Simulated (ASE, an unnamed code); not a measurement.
**SiC(10-10)/MgS(100) interface (76 atoms): cheaper and dearer calculations compared**

One fixed geometry of SiC(10-10)/MgS(100) interface (76 atoms) is solved on a ladder of settings. A setting counts as converged where the r.m.s. difference of forces stays under 1 % of the r.m.s. force.

Method: Kohn-Sham DFT, PBE, PAW (set soft_2), plane waves, in the unnamed code.

### Step 1. The structure

The cell holds 76 atoms: 24 Si, 24 C, 14 Mg and 14 S. Cell: a = 11.823 Å, b = 7.958 Å, c = 10.748 Å, α = 90.0°, β = 90.0°, γ = 98.0°. It derives from SiC and MgS. Wurtzite SiC(10-10), 2 repeat layers, 6 surface cells, strained -0.00 and +0.00 %; rock-salt MgS(100), 2 layers, 7 cells, +1.68 and -3.21 %; outer planes 2.43 Å apart and 2.15 Å at the second interface of the periodic stack; not relaxed, displaced by a Gaussian of 0.02 Å. Regions: SiC, 48 atoms (24 Si and 24 C); MgS, 28 atoms (14 Mg and 14 S).

Before any run, some limits are plain. The host structure and its lattice constant were typed by rule, without a check against the phase diagram.

### Step 2. Plane-wave single point

This run is the reference for what follows, at a cutoff of 420 eV.

The input, input.yaml:

```yaml
crystal:
  lattice:
    - [11.8227, 0.0, 0.0]
    - [-1.10952, 7.88027, 0.0]
    - [0.0, 0.0, 10.74772]
  atoms:
    - { symbol: Si, position: [0.66589, 0.33604, 0.99843] }
    - { symbol: C, position: [0.7937, 0.46316, 0.08219] }
    - { symbol: Si, position: [0.9169, 0.33836, 0.08399] }
    - { symbol: C, position: [0.87493, 0.13036, 4.0e-05] }
    - { symbol: Si, position: [0.75322, 0.49907, 0.24663] }
    - { symbol: C, position: [0.70844, 0.29309, 0.33509] }
    - { symbol: Si, position: [0.83559, 0.1648, 0.33062] }
    - { symbol: C, position: [0.95773, 0.29252, 0.24775] }
    - { symbol: Si, position: [0.16502, 0.33146, 0.9981] }
    - { symbol: C, position: [0.29277, 0.45962, 0.08494] }
    - { symbol: Si, position: [0.41843, 0.3378, 0.07899] }
    - { symbol: C, position: [0.37568, 0.12489, 0.99625] }
    - { symbol: Si, position: [0.25142, 0.50328, 0.24918] }
    - { symbol: C, position: [0.20933, 0.29365, 0.33007] }
    - { symbol: Si, position: [0.33602, 0.17126, 0.32973] }
    - { symbol: C, position: [0.4602, 0.2968, 0.24687] }
    - { symbol: Si, position: [0.50335, 0.00407, 0.99962] }
    - { symbol: C, position: [0.62935, 0.13007, 0.08277] }
    - { symbol: Si, position: [0.75258, 0.00149, 0.08413] }
    - { symbol: C, position: [0.70965, 0.79391, 0.99921] }
    - { symbol: Si, position: [0.58621, 0.17144, 0.24612] }
    - { symbol: C, position: [0.5427, 0.96309, 0.33089] }
    - { symbol: Si, position: [0.66816, 0.83917, 0.33377] }
    - { symbol: C, position: [0.79179, 0.96245, 0.24986] }
    - { symbol: Si, position: [0.99967, 0.00297, 0.00174] }
    - { symbol: C, position: [0.12833, 0.12561, 0.08285] }
    - { symbol: Si, position: [0.25289, 0.00489, 0.08513] }
    - { symbol: C, position: [0.2075, 0.78804, 0.99966] }
    - { symbol: Si, position: [0.0826, 0.16906, 0.24701] }
    - { symbol: C, position: [0.04533, 0.95647, 0.33121] }
    - { symbol: Si, position: [0.16992, 0.83974, 0.33261] }
    - { symbol: C, position: [0.29353, 0.96144, 0.2473] }
    - { symbol: Si, position: [0.33594, 0.67225, 0.99978] }
    - { symbol: C, position: [0.46226, 0.79064, 0.08313] }
    - { symbol: Si, position: [0.58585, 0.67243, 0.08237] }
    - { symbol: C, position: [0.54256, 0.46161, 0.99908] }
    - { symbol: Si, position: [0.41666, 0.83531, 0.24734] }
    - { symbol: C, position: [0.37768, 0.62701, 0.33048] }
    - { symbol: Si, position: [0.50231, 0.50128, 0.3303] }
    - { symbol: C, position: [0.62744, 0.62628, 0.24978] }
    - { symbol: Si, position: [0.83391, 0.67076, 0.00244] }
    - { symbol: C, position: [0.95978, 0.79223, 0.08227] }
    - { symbol: Si, position: [0.08465, 0.6653, 0.08731] }
    - { symbol: C, position: [0.04356, 0.45922, 0.99867] }
    - { symbol: Si, position: [0.91716, 0.83523, 0.24527] }
    - { symbol: C, position: [0.87665, 0.62522, 0.3307] }
    - { symbol: Si, position: [0.00185, 0.5038, 0.32959] }
    - { symbol: C, position: [0.12753, 0.62475, 0.24637] }
    - { symbol: Mg, position: [0.49367, 0.46175, 0.55664] }
    - { symbol: S, position: [0.42179, 0.75042, 0.55606] }
    - { symbol: Mg, position: [0.4248, 0.75192, 0.80309] }
    - { symbol: S, position: [0.20931, 0.61117, 0.80263] }
    - { symbol: Mg, position: [0.20608, 0.60626, 0.55561] }
    - { symbol: S, position: [0.13648, 0.89124, 0.55499] }
    - { symbol: Mg, position: [0.13565, 0.88917, 0.79911] }
    - { symbol: S, position: [0.92296, 0.75357, 0.80382] }
    - { symbol: Mg, position: [0.92204, 0.74879, 0.55774] }
    - { symbol: S, position: [0.85136, 0.03514, 0.55933] }
    - { symbol: Mg, position: [0.85139, 0.04312, 0.79899] }
    - { symbol: S, position: [0.6366, 0.89575, 0.79861] }
    - { symbol: Mg, position: [0.63805, 0.89496, 0.55695] }
    - { symbol: S, position: [0.56481, 0.17809, 0.55388] }
    - { symbol: Mg, position: [0.56357, 0.18249, 0.80102] }
    - { symbol: S, position: [0.35117, 0.03664, 0.79717] }
    - { symbol: Mg, position: [0.34647, 0.03724, 0.56007] }
    - { symbol: S, position: [0.27654, 0.32342, 0.55349] }
    - { symbol: Mg, position: [0.28051, 0.32134, 0.80021] }
    - { symbol: S, position: [0.06538, 0.18049, 0.79865] }
    - { symbol: Mg, position: [0.06456, 0.17988, 0.55561] }
    - { symbol: S, position: [0.99297, 0.46908, 0.55609] }
    - { symbol: Mg, position: [0.9944, 0.4661, 0.80178] }
    - { symbol: S, position: [0.77828, 0.32284, 0.80124] }
    - { symbol: Mg, position: [0.77733, 0.32466, 0.55566] }
    - { symbol: S, position: [0.7121, 0.61033, 0.55793] }
    - { symbol: Mg, position: [0.70791, 0.60524, 0.80007] }
    - { symbol: S, position: [0.49145, 0.46972, 0.80153] }
kpoints:
  mp_grid: { grid: [1, 2, 1] }
hamiltonian:
  xc: pbe
scf:
  occupations: { method: fermi_dirac, width: 0.05 }
output:
  forces: true
  stress: true
  populations: true
  dos:
    method: { smearing: { sigma: 0.1 } }
    de: 0.1
    projected:
      site_lists:
        C: [C]
        Mg: [Mg]
        S: [S]
        Si: [Si]
        SiC: [0, 1, 2, 3, 4, 5, 6, 7, 8, 9, 10, 11, 12, 13, 14, 15, 16, 17, 18, 19, 20, 21, 22, 23, 24, 25, 26, 27, 28, 29, 30, 31, 32, 33, 34, 35, 36, 37, 38, 39, 40, 41, 42, 43, 44, 45, 46, 47]
        MgS: [48, 49, 50, 51, 52, 53, 54, 55, 56, 57, 58, 59, 60, 61, 62, 63, 64, 65, 66, 67, 68, 69, 70, 71, 72, 73, 74, 75]
  eigenvalues: true
  write_density: true
  write_potential: true
  volumetric_format: npy
```

On the command line:

```sh
$ dft run input.yaml --threads 8 --pin off --max-ram 15872MiB --backend cpu --events-out ev --progress --plain --runs-dir out
```

Numbers of over 12 decimals in the logs are rounded to 6 here.

Output:

```text
Engine: dft, x86_64-unknown-linux-gnu
Pseudopotentials: kind: paw
Pseudopotential: Si, paw, valence charge 4, recommended cutoff 420 eV (normal), Si.paw
Pseudopotential: C, paw, valence charge 4, recommended cutoff 420 eV (normal), C.paw
Pseudopotential: Mg, paw, valence charge 10, recommended cutoff 420 eV (normal), Mg.paw
Pseudopotential: S, paw, valence charge 6, recommended cutoff 420 eV (normal), S.paw
[... 5 lines on functional and potentials left out ...]
Crystal: 76 atoms, lattice volume = 1001.323 Å³
Basis set: ecut = 420 eV, 19535 PW (Γ), exchange–correlation on 160×108×144 points (8 copies of the dense FFT grid, shifted against one another)
Bands: 284, of which v1, the nominal top of the filled ones, is band 208 counted from 1 (207 counted from 0)
Symmetry: 1 space group operations
Space group: P1 (ITA 1), of the structure as read, at distance tolerance 1.0e-4 Å
k-points: 2
[... 9 lines on functional and potentials left out ...]
Initial density: superposition of atomic densities (neutral atoms: chi_scale 0, normalization atom), corrected by the library's trained network
Initial wavefunctions: pseudopotential atomic-orbital guess
Functional: x = pbe(κ = 0.804, μ = 0.219515), c = pbe(β = 0.066725)
SCF iter   1: F=—  HF=-60851.480834 eV  |F-HF|=—  |Δ(HF+E_count)|=         —  Δρ=6.35e-3  dr2=1.36e0  ethr=1.77e-3  ⟨swp⟩=6.5  Hψ=2554  notcnv=0  defer=82
preconditioner: auto → Kerker (q_TF=auto, 2.357 Å⁻¹)  [metal: Δε(μ)=0.031 eV  Ē_g=10.399 eV  σ=0.050 eV  W_gap=0.16  n_scr=204 (ndim 8)  ℏωp=20.5 eV  f_vac=0.000  D(μ)=19.02/eV (n_scr^D=112)]
SCF iter   2: F=—  HF=-60851.384788 eV  |F-HF|=—  |Δ(HF+E_count)|=   9.60e-2  Δρ=3.20e-3  dr2=4.78e-1  ethr=3.27e-4  ⟨swp⟩=1.0  Hψ=654  notcnv=0  defer=113
SCF iter   3: F=—  HF=-60851.341433 eV  |F-HF|=—  |Δ(HF+E_count)|=   4.34e-2  Δρ=8.84e-4  dr2=6.69e-2  ethr=1.15e-4  ⟨swp⟩=1.5  Hψ=445  notcnv=0  defer=115
SCF iter   4: F=—  HF=-60851.334533 eV  |F-HF|=—  |Δ(HF+E_count)|=   6.90e-3  Δρ=3.81e-4  dr2=1.12e-2  ethr=1.61e-5  ⟨swp⟩=3.0  Hψ=867  notcnv=0  defer=115
SCF iter   5: F=—  HF=-60851.333107 eV  |F-HF|=—  |Δ(HF+E_count)|=   1.43e-3  Δρ=1.66e-4  dr2=2.05e-3  ethr=2.69e-6  ⟨swp⟩=2.0  Hψ=862  notcnv=0  defer=115
SCF iter   6: F=—  HF=-60851.332825 eV  |F-HF|=—  |Δ(HF+E_count)|=   2.81e-4  Δρ=6.02e-5  dr2=2.12e-4  ethr=4.93e-7  ⟨swp⟩=2.5  Hψ=575  notcnv=0  defer=115
SCF iter   7: F=—  HF=-60851.332829 eV  |F-HF|=—  |Δ(HF+E_count)|=   3.30e-6  Δρ=2.22e-5  dr2=3.05e-5  ethr=5.10e-8  ⟨swp⟩=2.0  Hψ=534  notcnv=0  defer=115
SCF iter   8: F=—  HF=-60851.334450 eV  |F-HF|=—  |Δ(HF+E_count)|=   1.62e-3  Δρ=9.92e-6  dr2=5.39e-6  ethr=7.33e-9  ⟨swp⟩=2.0  Hψ=986  notcnv=0  defer=124
SCF iter   9: F=—  HF=-60851.334449 eV  |F-HF|=—  |Δ(HF+E_count)|=   5.81e-7  Δρ=3.89e-6  dr2=9.19e-7  ethr=1.30e-9  ⟨swp⟩=2.0  Hψ=862  notcnv=0  defer=124
SCF iter  10: F=—  HF=-60851.334449 eV  |F-HF|=—  |Δ(HF+E_count)|=   1.07e-7  Δρ=1.69e-6  dr2=1.66e-7  ethr=2.21e-10  ⟨swp⟩=2.0  Hψ=862  notcnv=0  defer=124
SCF iter  11: F=-60851.334449 eV  HF=-60851.334449 eV  |F-HF|=3.13e-8  |Δ(HF+E_count)|=   1.69e-8  Δρ=6.90e-7  dr2=3.50e-8  ethr=2.40e-11  ⟨swp⟩=16.0  Hψ=4296  notcnv=0
SCF 1 converged in 11 iterations: F = -60851.334449 eV  dr2 = 3.50e-8
  greatest PAW one-centre occupation: 1.000 electrons in one spin orbital (limit 2), on the Mg atom at site 50 (counted from 0), in its partial waves of l = 0
SCF converged after 11 iterations
Free energy (F): -60851.334449 eV
Harris-Foulkes:  -60851.334449 eV  (|F-HF|=3.13e-8)
Internal energy: -60851.162573 eV  (E = F + TS)
E sigma→0 (E₀):  -60851.248511 eV
Entropy (-TS):   -0.171876 eV (-2.262 meV/atom)
Fermi energy:    9.040647 eV
--- Per-component energies (eV) ---
  E_band       = -3919.622502
  E_kinetic    = 5790.314932
  E_local      = -26962.893112  (includes V_loc(G=0)·N_el)
  E_nonlocal   = 2982.176060
  E_hartree    = 9659.564065
  E_xc         = -4297.771888
  E_vxc        = -4373.263517  (∫ρ·V_xc dr)
  E_paw        = -27181.167731  (= ΣΔE_a)
  E_vpaw       = -675.092214  (= ΣTr[D̂ρ^β])
  E_aug_tail   = 0.000292  (compensation charges beyond the density's cutoff)
  E_ewald      = -20841.385190
  E_smearing   = -0.171876  (= −TS)
  E_closure    = 0.000000  (closes the sum)
  Σ components = -60851.334449   (vs F -60851.334449, Δ=0.00e0)
--- Forces (eV/Å), atoms counted from 1 ---
  atom   1  Si     1.33084721     0.42983161     1.99434747
  atom   2  C     -0.71246955    -0.62598308    -1.56264409
  atom   3  Si     0.92726063    -0.48162992    -2.00121735
  atom   4  C      0.57939254    -1.72322313     0.97004235
  atom   5  Si     0.04080110     0.27197102     2.73301403
  atom   6  C      1.83896505    -0.29721190    -1.25523271
  atom   7  Si    -1.88510572     0.89724628    -1.39212243
  atom   8  C      0.70964885    -0.03507872     1.80937157
  atom   9  Si    -0.94353856     0.97030937     1.91991226
  atom  10  C      0.66175895     0.19092637    -1.59368550
  atom  11  Si    -0.75448802    -0.52646875    -0.02041744
  atom  12  C      1.02712558     0.36535117     1.15249878
  atom  13  Si     0.61387782    -0.56338923     1.54616600
  atom  14  C     -0.09695604    -0.36816777    -1.60378559
[...]
atom  75  Mg    -0.78335455     0.61481400    -1.36119024
  atom  76  S      0.00320273    -0.40216236     0.97245640
  max |Σ_I F_I| component: 9.87e-5 eV/Å
--- Stress (GPa, compression-positive) ---
        0.975019       0.002569       0.145057
        0.002568       3.892529      -0.176501
        0.145057      -0.176501       5.362125
  P = ⅓ Tr σ = 3.4099 GPa (34.099 kbar)
--- Band table (eV) ---
  k-point 0: bands = ["-67.6880", "-67.5471", "-67.5315", "-67.3858", [... 268 levels ...], "14.9104", "14.9402", "14.9804", "15.1056", "15.1154", "15.1392", "15.1790", "15.2463", "15.2861", "15.3346", "15.3708", "15.4100"]
  k-point 1: bands = ["-67.6880", "-67.5471", "-67.5315", "-67.3858", [... 268 levels ...], "14.9113", "14.9662", "14.9937", "15.0672", "15.1574", "15.1779", "15.2250", "15.2611", "15.2922", "15.3214", "15.3702", "15.4332"]
--- Löwdin populations: 76 sites ---
  site symbol       q [e]
     0     Si      3.2529
     1      C      4.9642
     2     Si      2.9499
[...]
75      S      6.8030
  spilling = 0.011463 (of n_electrons = 416.000000)
```

Elapsed: 4.9 s, on 8 threads of AMD EPYC 9R45, shared host; peak memory 3 GiB; 35 s of CPU time.

The run gave:

| Property | Result |
| --- | --- |
| free energy | -60851.3344 eV |
| free energy per atom | -800.6755 eV/atom |
| SCF cycles | 11 |
| pressure | 3.41 GPa |
| r.m.s. force component | 1.045 eV/Å |
| longest force | 3.085 eV/Å |
| Fermi energy | 9.041 eV |
| levels partly filled by over 2 per cent | 6 |
| spilling of the projection | 0.01146 |

The r.m.s. force component of 1.0 eV/Å and the pressure of 3.4 GPa set the scale for the differences below.

### Step 3. Cutoff 500 eV

The basis is enlarged, to see how much basis error the reference still holds. It goes from 420 to 500 eV.

Changes to input.yaml since step 2:

```diff
@@ -18,3 +18,3 @@
   dos:
-    method: { smearing: { sigma: 0.1 } }
+    method: { smearing: { sigma: 0.15 } }
     de: 0.1
@@ -29,4 +29,3 @@
   eigenvalues: true
-  write_density: true
-  write_potential: true
-  volumetric_format: npy
+basis:
+  ecutwfc: "500 eV"
```

Output:

```text
[...]
Crystal: 76 atoms, lattice volume = 1001.323 Å³
Basis set: ecut = 500 eV, 25493 PW (Γ), exchange–correlation on 180×120×160 points (8 copies of the dense FFT grid, shifted against one another)
Bands: 284, of which v1, the nominal top of the filled ones, is band 208 counted from 1 (207 counted from 0)
Symmetry: 1 space group operations
[...]
k-points: 2
[...]
SCF iter   1: F=—  HF=-60851.556140 eV  |F-HF|=—  |Δ(HF+E_count)|=         —  Δρ=6.35e-3  dr2=1.36e0  ethr=1.77e-3  ⟨swp⟩=6.5  Hψ=2554  notcnv=0  defer=82
[...]
SCF iter  10: F=—  HF=-60851.408230 eV  |F-HF|=—  |Δ(HF+E_count)|=   9.74e-8  Δρ=1.62e-6  dr2=1.50e-7  ethr=2.06e-10  ⟨swp⟩=2.0  Hψ=862  notcnv=0  defer=124
SCF iter  11: F=-60851.408230 eV  HF=-60851.408230 eV  |F-HF|=2.50e-8  |Δ(HF+E_count)|=   1.60e-8  Δρ=6.21e-7  dr2=2.87e-8  ethr=2.40e-11  ⟨swp⟩=12.0  Hψ=2805  notcnv=0
SCF 1 converged in 11 iterations: F = -60851.408230 eV  dr2 = 2.87e-8
[...]
SCF converged after 11 iterations
Free energy (F): -60851.408230 eV
[...]
Internal energy: -60851.236339 eV  (E = F + TS)
E sigma→0 (E₀):  -60851.322284 eV
Entropy (-TS):   -0.171891 eV (-2.262 meV/atom)
Fermi energy:    9.040549 eV
[...]
Σ components = -60851.408230   (vs F -60851.408230, Δ=0.00e0)
--- Forces (eV/Å), atoms counted from 1 ---
  atom   1  Si     1.33106508     0.42992132     1.99422547
  atom   2  C     -0.71286568    -0.62617494    -1.56231843
  atom   3  Si     0.92741058    -0.48164932    -2.00143658
  atom   4  C      0.57963426    -1.72331297     0.97051824
[...]
atom  76  S      0.00316246    -0.40216915     0.97229792
  max |Σ_I F_I| component: 6.04e-5 eV/Å
--- Stress (GPa, compression-positive) ---
        0.973392       0.002403       0.145062
        0.002402       3.888919      -0.176676
        0.145061      -0.176676       5.359849
  P = ⅓ Tr σ = 3.4074 GPa (34.074 kbar)
--- Band table (eV) ---
[...]
--- Löwdin populations: 76 sites ---
  site symbol       q [e]
     0     Si      3.2531
     1      C      4.9638
     2     Si      2.9503
[...]
75      S      6.8030
  spilling = 0.011469 (of n_electrons = 416.000000)
```

Elapsed: 5.7 s, on 8 threads; peak memory 3.8 GiB; 41 s of CPU time.

Forces differ from the reference by 0.21 meV/Å r.m.s., 0.021 % of their size, well within a tolerance of 1 %; the energy by -0.97 meV/atom.

### Step 4. Support functions low

The cell is solved in localised support functions. The level low gives here a grid of 54×36×48 points and a radius of 3.60 Å.

This step: Kohn-Sham DFT, PBE, PAW (set soft_2), localised support functions (low) (unnamed code).

input.yaml, the sections that differ from step 3:

```yaml
scf:
  occupations: { method: fermi_dirac, width: 0.05 }
  eigensolver: { kind: { support_functions: { accuracy: low } } }
  max_iter: 150
output:
  forces: true
  stress: true
# crystal, kpoints, hamiltonian: as in step 3
# basis: removed
```

Output:

```text
Warning: scf.eigensolver.kind.support_functions: disabling space-group detection — the functions' gradient is summed over unrotated k-points, so no spatial operation reduces the k-mesh or symmetrises the density; time reversal is kept, so that k and −k are solved as one point where they differ and the mesh holds both, and exact exchange and, on two spinor components, a DFT+U term hold to it where the run has them: [...]
settings of this run that can trade accuracy for cost: scf.eigensolver.kind.support_functions; scf.eigensolver.kind.support_functions.accuracy: low [...]
[...]
Crystal: 76 atoms, lattice volume = 1001.323 Å³
Basis set: ecut = 420 eV, 19535 PW (Γ), exchange–correlation on 160×108×144 points (8 copies of the dense FFT grid, shifted against one another)
Bands: 250, of which v1, the nominal top of the filled ones, is band 208 counted from 1 (207 counted from 0)
Symmetry: 1 space group operations
k-points: 2
[...]
Eigensolver: Support functions (low, 54×36×48 points, laid for a spacing of at most 0.228497 Å, radius 3.599033 Å, up to 3.606551 Å in less dense regions, 3 species' potentials softened for the grid, 4 wholly corrected for its errors in the mean over positions, 4 with the egg-box correction, energy correction by stochastic trace)
[...]
SCF iter   1: F=—  HF=-60857.226180 eV  |F-HF|=—  |Δ(HF+E_count)|=         —  Δρ=9.87e-2  dr2=1.34e2  ethr=1.00e-1
[...]
SCF iter  12: F=—  HF=-60851.404885 eV  |F-HF|=—  |Δ(HF+E_count)|=   1.69e-3  Δρ=3.66e-5  dr2=4.17e-5  ethr=4.62e-8  κ⁻¹=5.5e-5(r=7)
SCF iter  13: F=-60851.406294 eV  HF=-60851.406304 eV  |F-HF|=9.12e-6  |Δ(HF+E_count)|=   1.42e-3  Δρ=2.05e-5  dr2=1.31e-5  ethr=1.00e-8
SCF 1 converged in 13 iterations: F = -60851.431408 eV  dr2 = 1.31e-5
[...]
SCF converged after 13 iterations
Stability not checked: this state was not tested for a lower state beside it, because the mixer in use, unlike msr1, does not test its closes by its own steps (another_mixer; see scf.mixing.algorithm and scf.lower_state_search)
Free energy (F): -60851.431408 eV
[...]
Internal energy: -60851.259788 eV  (E = F + TS)
E sigma→0 (E₀):  -60851.345598 eV
Entropy (-TS):   -0.171620 eV (-2.258 meV/atom)
Fermi energy:    9.040614 eV
[...]
Σ components = -60851.431408   (vs F -60851.431408, Δ=0.00e0)
--- Forces (eV/Å), atoms counted from 1 ---
  atom   1  Si     1.33057674     0.42984140     1.99492806
  atom   2  C     -0.71349410    -0.62668360    -1.56284925
  atom   3  Si     0.92739130    -0.48134728    -2.00220269
  atom   4  C      0.58007255    -1.72409690     0.97070925
[...]
atom  76  S      0.00337301    -0.40228799     0.97331041
  max |Σ_I F_I| component: 5.77e-3 eV/Å
--- Stress (GPa, compression-positive) ---
        0.974088       0.002163       0.144655
        0.002160       3.894208      -0.177856
        0.144653      -0.177857       5.363037
  P = ⅓ Tr σ = 3.4104 GPa (34.104 kbar)
--- Band table (eV) ---
[...]
guard bands above this table: 35 of the run's 250 bands (output.publish_guard_bands: true publishes all)
[...]
```

The job ended after 19 s (8 threads; peak memory 1.7 GiB).

The program notes that the band table was not solved further than the SCF left it and it switched symmetry off.

Keys that differ from the reference: support_functions.accuracy = "low" and scf.max_iter = 150.

Forces differ from the reference by 0.61 meV/Å r.m.s., 0.058 % of their size, well within a tolerance of 1 %; the energy by -1.3 meV/atom. It took 19 s and 13 cycles; the reference's time can't be set against it, since the two runs asked for unlike analyses.

(Part 1 of 3 ends here.)

[Logs are printed without paths, hosts, clocks, repeated set-up lines and the standing remarks that a program may print on its own settings, such as how far it seeks lower states.]

[Hosts, paths, dates, database ids (printed as entryN), source tags and the programs' standing remarks are cut or masked in the printed files.]
